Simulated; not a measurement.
# SiC/AlN/ZrN: a contact from a semiconductor to a metal, part 5 of 5

Aim: where the metal's Fermi level sits in the semiconductor's gap in SiC/AlN/ZrN, and what the stack passes. The semiconductor is SiC zinc blende(111), undoped, with its far face capped by hydrogen, and the metal is ZrN rock salt(111), with AlN wurtzite(0001) between them (whole bilayers). After relaxation the nearest pair at the metal is Zr–Al at 3.04 Å, at a slant. The common net has a side of 3.114 Å, which strains the semiconductor by +0.5 %, the layer between by -0.5 % and the metal by -4.3 %, against typed lattice constants near PBE's. The first steps treat the bulk crystals alone.

PBE DFT, plane waves, PAW files (the session's first sound run).

So far, transmission at the Fermi level (a spin, zone mean): step 5 (the contact's transmission, atomic planes in the barrier 4 …) 1.0e-4; step 6 (36 atoms, atomic planes in the barrier 8, gap between the …) 4.7e-6. Also channels of the lower lead: step 5 0.0278.

## 9. The first cell with another functional

This step: PBEsol DFT, plane waves, PAW files; ballistic transmission by layer matching between semi-infinite leads.

System of this step: SiC/AlN/ZrN. The cell holds 32 atoms: 7 C, 7 Si, 8 N, 2 Al, 7 Zr and 1 H. Cell: a = 3.114 Å, b = 3.114 Å, c = 54.790 Å, α = 90.0°, β = 90.0°, γ = 120.0°. Regions: left electrode, 14 atoms (7 C and 7 Si); barrier, 4 atoms (2 N and 2 Al); right electrode, 13 atoms (7 Zr and 6 N). Vacuum lies along c.

The first cell is run again with another functional of like gap, which tests the alignment more than the gap.

Input file input.yaml:

```yaml
crystal:
  lattice:
    - [3.114, 0.0, 0.0]
    - [-1.557, 2.6968031074, 0.0]
    - [0.0, 0.0, 54.7902529214]
  atoms:
    - { symbol: C, position: [0.66666667, 0.33333333, 0.1478365141] }
    - { symbol: Si, position: [0.0, 0.0, 0.1593089067] }
    - { symbol: C, position: [0.0, 0.0, 0.1939385856] }
    - { symbol: Si, position: [0.33333333, 0.66666667, 0.2054109781] }
    - { symbol: C, position: [0.33333333, 0.66666667, 0.2400406571] }
    - { symbol: Si, position: [0.66666667, 0.33333333, 0.2515130496] }
    - { symbol: C, position: [0.66666667, 0.33333333, 0.2861427285] }
    - { symbol: Si, position: [0.0, 0.0, 0.2976151211] }
    - { symbol: C, position: [0.0, 0.0, 0.3322448] }
    - { symbol: Si, position: [0.33333333, 0.66666667, 0.3437171925] }
    - { symbol: C, position: [0.33333333, 0.66666667, 0.3783468715] }
    - { symbol: Si, position: [0.66666667, 0.33333333, 0.389819264] }
    - { symbol: C, position: [0.66666667, 0.33333333, 0.4247588312] }
    - { symbol: Si, position: [0.0, 0.0, 0.4353076152] }
    - { symbol: "N", position: [0.0, 0.0, 0.4684695813] }
    - { symbol: Al, position: [0.33333333, 0.66666667, 0.4806079644] }
    - { symbol: "N", position: [0.33333333, 0.66666667, 0.5147506671] }
    - { symbol: Al, position: [0.0, 0.0, 0.5273306869] }
    - { symbol: Zr, position: [0.33333333, 0.66666667, 0.5719708656] }
    - { symbol: "N", position: [0.66666667, 0.33333333, 0.597082543] }
    - { symbol: Zr, position: [0.0, 0.0, 0.6216695255] }
    - { symbol: "N", position: [0.33333333, 0.66666667, 0.6467265779] }
    - { symbol: Zr, position: [0.66666667, 0.33333333, 0.6717836303] }
    - { symbol: "N", position: [0.0, 0.0, 0.6968406827] }
    - { symbol: Zr, position: [0.33333333, 0.66666667, 0.7218977351] }
    - { symbol: "N", position: [0.66666667, 0.33333333, 0.7469547875] }
    - { symbol: Zr, position: [0.0, 0.0, 0.7720118399] }
    - { symbol: "N", position: [0.33333333, 0.66666667, 0.7970688923] }
    - { symbol: Zr, position: [0.66666667, 0.33333333, 0.8221259447] }
    - { symbol: "N", position: [0.0, 0.0, 0.8471829971] }
    - { symbol: Zr, position: [0.33333333, 0.66666667, 0.8722400495] }
    - { symbol: H, position: [0.66666667, 0.33333333, 0.1277599505] }
kpoints:
  mp_grid: { grid: [12, 12, 1] }
scf:
  occupations: { method: fermi_dirac, width: 0.1 }
  max_iter: 150
hamiltonian:
  xc: pbesol
efield:
  axis: 3
  dipole_correction: true
output:
  transmission:
    kmesh: [18, 18]
    e_range: [-2.5, 2.5]
    de: 0.05
    leads: [[5, 7], [24, 26]]
  dos: { projected: true, e_range: [-6, 5], de: 0.05 }
  write_potential: true
  write_density: true
  volumetric_format: npy
```

On the command line:

```console
$ dft run input.yaml --threads 4 --pin off --max-ram 16384MiB --backend cpu --events-out ev --progress --plain --runs-dir out
```

Numbers of over 12 decimals in the logs are rounded to 6 here.

Log:

```text
[...]
Crystal: 32 atoms, lattice volume = 460.120 Å³
Basis set: ecut = 420 eV, 8955 PW (Γ)
Bands: 126, of which v1, the nominal top of the filled ones, is band 94 counted from 1 (93 counted from 0)
Symmetry: 6 space group operations
[...]
k-points: 19 of 144 (time reversal used)
[...]
SCF iter   1: F=—  HF=-39101.879902 eV  |F-HF|=—  |Δ(HF+E_count)|=         —  Δρ=1.36e-2  dr2=7.18e1  ethr=1.77e-3  p=-0.069 e·Å  D=-2.71e-2 V/Å  ΔV_dip=1.48 eV  dr2_dipole=1.52e1  V_vac-E_F(+/−)=5.39/3.97 eV  ⟨swp⟩=8.7  Hψ=12481  notcnv=0  defer=129
[...]
SCF iter  15: F=-39100.998170 eV  HF=-39100.998170 eV  |F-HF|=1.52e-8  |Δ(HF+E_count)|=   3.17e-8  Δρ=1.25e-6  dr2=3.00e-8  ethr=5.35e-11  p=-0.079 e·Å  D=-3.12e-2 V/Å  ΔV_dip=1.71 eV  dr2_dipole=1.48e-11  V_vac-E_F(+/−)=4.53/2.84 eV  ⟨swp⟩=21.3  Hψ=10631  notcnv=0
[...]
SCF 1 converged in 15 iterations: F = -39100.998170 eV  dr2 = 3.00e-8
[...]
transmission: 171 of 1702 steps passed
transmission: 343 of 1702 steps passed
[...]
transmission: 1702 of 1702 steps passed
[...]
SCF converged after 15 iterations
Free energy (F): -39100.998170 eV
[...]
Internal energy: -39100.791086 eV  (E = F + TS)
E sigma→0 (E₀):  -39100.894628 eV
Entropy (-TS):   -0.207084 eV (-6.471 meV/atom)
Fermi energy:    9.767833 eV
Dipole field:    D = -0.031189 V/Å  (p = -0.079308 e·Å, saw-weighted, corrected)
Work function:   Φ+ = 4.5255 eV (in doubt: plateau slope 1.5e-1 eV/Å)   Φ− = 2.8385 eV
[...]
--- Band table (eV; the first three rows and the last of 19) ---
  k-point 0: bands = [... 90 lower, 8.9540, 9.2666, 9.6786, 9.7856, 9.7856, 10.1421, 10.1421, 10.2744, ... 28 higher]
  k-point 1: bands = [... 90 lower, 9.0140, 9.2609, 9.4438, 9.7802, 9.9715, 10.0195, 10.2937, 10.3005, ... 28 higher]
  k-point 2: bands = [... 90 lower, 8.5897, 8.9534, 9.3966, 9.7094, 9.9786, 10.3861, 10.5098, 10.5114, ... 28 higher]
  k-point 18: bands = [... 90 lower, 9.5813, 9.7404, 10.7596, 10.7931, 10.8018, 10.9302, 11.3962, 11.4002, ... 28 higher]
--- Transmission ---
  basis      : 73 plane waves across, 46 finite elements along
  points     : 37, standing for a mesh of 18 x 18
[...]
channels       : 2.777778e-2 a spin
[...]
slowest decay  : 0.0647 /Å at (0.4444, 0.0556)
[...]
channels       : 1.203704e0 a spin
[...]
slowest decay  : 0.0164 /Å at (0.2778, 0.2778)
  junction   : crystal 0 to crystal 1, 16.94 to 39.38 Å
    transmission   : 1.208424e-4 a spin
[...]
```

Wall time 2.4 min (4 threads of Arm Neoverse V2, shared host); peak memory 2.3 GiB.

Numbers from this step:

* free energy: -39100.9982 eV
* Fermi energy: 9.768 eV
* transmission at the Fermi level (a spin, zone mean): 1.21e-4
* potential step in the lower lead: 127.2 meV
* potential step in the upper lead: 42.9 meV

One spin. Transmission, zone mean against energy, zero at the Fermi level:

energy (eV), transmission, zone mean and a bar:
```
   -2.400      0.001 
   -2.200      0.000 
   -2.000      0.001 
   -1.800      0.000 
   -1.600      0.000 
   -1.400      0.000 
   -1.200      0.000 
   -1.000      0.000 
   -0.800      0.000 
   -0.600      0.000 
   -0.400      0.000 
   -0.200      0.000 
    0.000      0.000 
    0.200      0.000 
    0.400      0.001 
    0.600      0.001 
    0.800      0.003 #
    1.000      0.010 ##
    1.200      0.036 #######
    1.400      0.062 ############
    1.600      0.070 #############
    1.800      0.068 #############
    2.000      0.081 ###############
    2.200      0.094 ##################
    2.400      0.158 ##############################
```

One spin. The open channels, zone mean by energy, zero at the Fermi level:

| energy (eV) | lower lead | upper lead |
| --- | --- | --- |
| -2.50 | 1.14 | 0.201 |
| -2.35 | 0.917 | 0.231 |
| -2.25 | 0.75 | 0.287 |
| -2.10 | 0.620 | 0.380 |
| -1.95 | 0.472 | 0.417 |
| -1.80 | 0.324 | 0.417 |
| -1.70 | 0.287 | 0.454 |
| -1.55 | 0.157 | 0.583 |
| -1.40 | 0.00309 | 0.620 |
| -1.30 | 0 | 0.657 |
| -1.15 | 0 | 0.698 |
| -1.00 | 0 | 0.772 |
| -0.90 | 0 | 0.920 |
| -0.75 | 0 | 0.957 |
| -0.60 | 0 | 0.994 |
| -0.45 | 0 | 1.03 |
| -0.35 | 0 | 1.05 |
| -0.20 | 0 | 1.09 |
| -0.05 | 0.0278 | 1.17 |
| 0.00 | 0.0278 | 1.20 |
| 0.05 | 0.0278 | 1.24 |
| 0.20 | 0.0648 | 1.35 |
| 0.35 | 0.120 | 1.48 |
| 0.45 | 0.120 | 1.48 |
| 0.60 | 0.176 | 1.52 |
| 0.75 | 0.213 | 1.61 |
| 0.90 | 0.231 | 1.61 |
| 1.00 | 0.306 | 1.61 |
| 1.15 | 0.306 | 1.56 |
| 1.30 | 0.343 | 1.69 |
| 1.40 | 0.398 | 1.59 |
| 1.55 | 0.472 | 1.70 |
| 1.70 | 0.528 | 1.72 |
| 1.80 | 0.565 | 1.69 |
| 1.95 | 0.602 | 1.78 |
| 2.10 | 0.639 | 1.97 |
| 2.25 | 0.75 | 2.05 |
| 2.35 | 0.806 | 2.00 |
| 2.50 | 0.898 | 1.90 |

Transmission over k1 and k2. At 0.0000 eV from the Fermi level.

Ten even steps from '0' (0.00 × 1e-3) to '9' (5.40 × 1e-3):
```
070000000700000000
000000000000000000
000000000000000000
000000000000000000
000000000000000000
000000000000000000
000000000000000000
000000000000000000
970000000000000007
000000000000000000
000000000000000000
000000000000000000
000000000000000000
000000000000000000
000000000000000000
000000000000000000
000000000700000007
900000000900000000
```
Columns: k1 (b1) from -0.5 to 0.444; rows upwards: k2 (b2) from -0.5 to 0.444.

Projected DOS an atom over height of the atomic layer and energy from the Fermi level. Layers: H C Si C Si C Si C Si C Si C Si C Si N Al N Al Zr N Zr N Zr N Zr N Zr N Zr N Zr; projections on atoms miss part of the total, and the computed bands can run out at the top of the range; a column is the mean of 2 neighbouring layers, the last of those left over.

Ten even steps from '_' (0.00 states/eV) to '@' (1.55 states/eV), each cell a mean:
```
__..______________--------==::::
__............____--++++++++++--
..::::::::::::::..--++++++++++**
....::::::::::::::**==========++
________..........======++======
____..............--==--------++
______________..__------------==
__________________--::::::::::--
__________________::::::::::::--
__________________::::..::::..++
__________________....::..::..++
__________________::..........==
__________________==......__..--
........________..++..______....
..::::::....______..____________
::--------::..__________________
::----------::..::____......____
::==----------..--..::::::::::::
::----------==----..============
..::--::------====::@@@@@@@@@@%%
::::::::::----====::%%##########
::::::::::::::==::..++==========
```
Columns: height of the atomic layer (Å) from 7.55 to 47.1 (not evenly spaced); rows upwards: energy from the Fermi level (eV) from -6 to 5.

The semiconductor's channels close between -1.40 and -0.15 eV. In the worse lead the potential repeats within 127 meV, which the program flags as too much for a lead, so a field runs through the lead, as a polar stacking gives, or the lead is short. At one or more of this run's solves the program warned of density in the dipole ramp over its bound, where dipole, forces and levels can be off.

## 10. A check of the settings

This step: PBE DFT, plane waves, PAW files; ballistic transmission by layer matching between semi-infinite leads; changed: output.transmission.leads = [[0, 16], [1, 31]].

The setting was drawn as a possible misstep, on purpose. Where the input is shown as a difference, that is against the step before, not the twin.

Changes to input.yaml since step 9:

```diff
@@ -44,3 +44,3 @@
 hamiltonian:
-  xc: pbesol
+  xc: pbe
 efield:
@@ -53,3 +53,3 @@
     de: 0.05
-    leads: [[5, 7], [24, 26]]
+    leads: [[0, 16], [1, 31]]
   dos: { projected: true, e_range: [-6, 5], de: 0.05 }
```

Log:

```text
Error: inconsistent input (output.transmission.leads, crystal): the sites of the lead [0, 16] differ in their species, or no multiple of their step up to half the cell repeats the moments and Hubbard potentials there.
List the leads and leave barriers out. Name each by two sites of one ion a step apart, counted from 0. A search, which can't tell a lead from a barrier or a film with its gap, finds:
  [5, 7]  C1Si1, period 2.5259 Å from a height of 14.41 Å
  [24, 26]  Zr1N1, period 2.7458 Å from a height of 39.38 Å
```

Elapsed: 0.06 s, on 4 threads; peak memory 0.096 GiB.

The input was rejected at the start.

The program's message: “Error: inconsistent input (output.transmission.leads, crystal): the sites of the lead [0, 16] differ in their species, or no multiple of their step up to half the cell repeats the moments and Hubbard …”

The change that led to it: output.transmission.leads = [[0, 16], [1, 31]].

## 11. What came out

```
valence edge of the semiconductor lead against the Fermi level, 4 planes     : -1.55 eV
conduction edge of the semiconductor lead against the Fermi level, 4 planes  : -0.15 eV
valence edge of the semiconductor lead against the Fermi level, 8 planes     : -1.50 eV
conduction edge of the semiconductor lead against the Fermi level, 8 planes  : -0.15 eV
valence edge of the semiconductor lead against the Fermi level, 12 planes    : -1.50 eV
conduction edge of the semiconductor lead against the Fermi level, 12 planes : -0.15 eV
valence edge of the semiconductor lead against the Fermi level, PBEsol       : -1.40 eV
conduction edge of the semiconductor lead against the Fermi level, PBEsol    : -0.15 eV
```

The metal's Fermi level lies inside the conduction band of the semiconductor (edges at -1.55 and -0.15 eV), so no Schottky barrier is left for electrons in the semiconductor, and the layer between limits the current. The edges are read from the typed mesh and energy grid, to 0.05 eV at best; the semiconductor's potential still steps by 127 meV a period, so they depend on where the lead is cut. Adding 8 atomic planes to the layer under the metal moves the conduction edge by +0.00 eV, about one grid step or less. PBEsol moves the edges to -1.40 and -0.15 eV, 1.25 eV apart on the grid against 1.40 eV. The semiconductor is undoped and only a few nanometres thick, with its far face capped by hydrogen. A semilocal functional narrows gaps, and the two barriers add up to the gap, so their sum is too small. No spin-orbit coupling, phonons, disorder or image charges enter; the interfaces are ordered, one cell wide and lattice-matched by strain. Semilocal gaps are too small, which can bring a band edge of the barrier nearer to the Fermi level than it is.

[Logs are printed without paths, hosts, clocks, repeated set-up lines and the standing remarks that a program may print on its own settings, such as how far it seeks lower states.]

[Hosts, paths, dates, database ids (printed as entryN), source tags and the programs' standing remarks are cut or masked in the printed files.]
